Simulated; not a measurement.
Entries from a set of simulations; values are calculated unless marked as measured.

```
! title: Hf(0001) / 4.5 Å vacuum / Mg(0001): current against voltage
! method: plane-wave DFT, LDA, PAW files; density and current solved under bias between two reservoirs (Landauer), atoms on ideal sites; PAW set soft_1 (and 2 further levels or steps)
! program: unnamed code
! settings of one run: cutoff 420 eV, 7×7×1 k-mesh, Fermi-Dirac occupations, smearing width 0.1 eV, left face Hf(0001), right face Mg(0001), gap 4.5 A, plane to plane, PAW set soft 1
! cost: 2 runs, 1.8 h in all on 4 threads of Arm Neoverse N1, shared host (the runs of this entry)
! notes: The program’s warnings: bands unlocked at the loops exit and xc potential rough in thin density. Spin-orbit coupling is left out, which matters for Hf.
! conductance at 0 V: 1.2e14 S/m²
! current density at -0.6 V: -6.97e13 A/m²
! current density at -0.3 V: -3.30e13 A/m²
! current density at 0.3 V: 3.22e13 A/m²
! current density at 0.6 V: 7.54e13 A/m²
! voltage drop at 0.6 V: 0.437 V
CELL_PARAMETERS angstrom
3.19670 0.00000 0.00000
-1.59835 2.76842 0.00000
0.00000 0.00000 64.89134
ATOMIC_POSITIONS crystal
Hf 0.33333 0.66667 0.10787
Hf 0.66667 0.33333 0.14684
Hf 0.33333 0.66667 0.18582
Hf 0.66667 0.33333 0.22479
Hf 0.33333 0.66667 0.26376
Hf 0.66667 0.33333 0.30273
Hf 0.33333 0.66667 0.34170
Hf 0.66667 0.33333 0.38067
Hf 0.33333 0.66667 0.41964
Hf 0.66667 0.33333 0.45861
Mg 0.66667 0.33333 0.52796
Mg 0.33333 0.66667 0.56842
Mg 0.66667 0.33333 0.60889
Mg 0.33333 0.66667 0.64935
Mg 0.66667 0.33333 0.68981
Mg 0.33333 0.66667 0.73028
Mg 0.66667 0.33333 0.77074
Mg 0.33333 0.66667 0.81120
Mg 0.66667 0.33333 0.85166
Mg 0.33333 0.66667 0.89213
```

[Logs are printed without paths, hosts, clocks, repeated set-up lines and the standing remarks that a program may print on its own settings, such as how far it seeks lower states.]

[Hosts, paths, dates, database ids (printed as entryN), source tags and the programs' standing remarks are cut or masked in the printed files.]
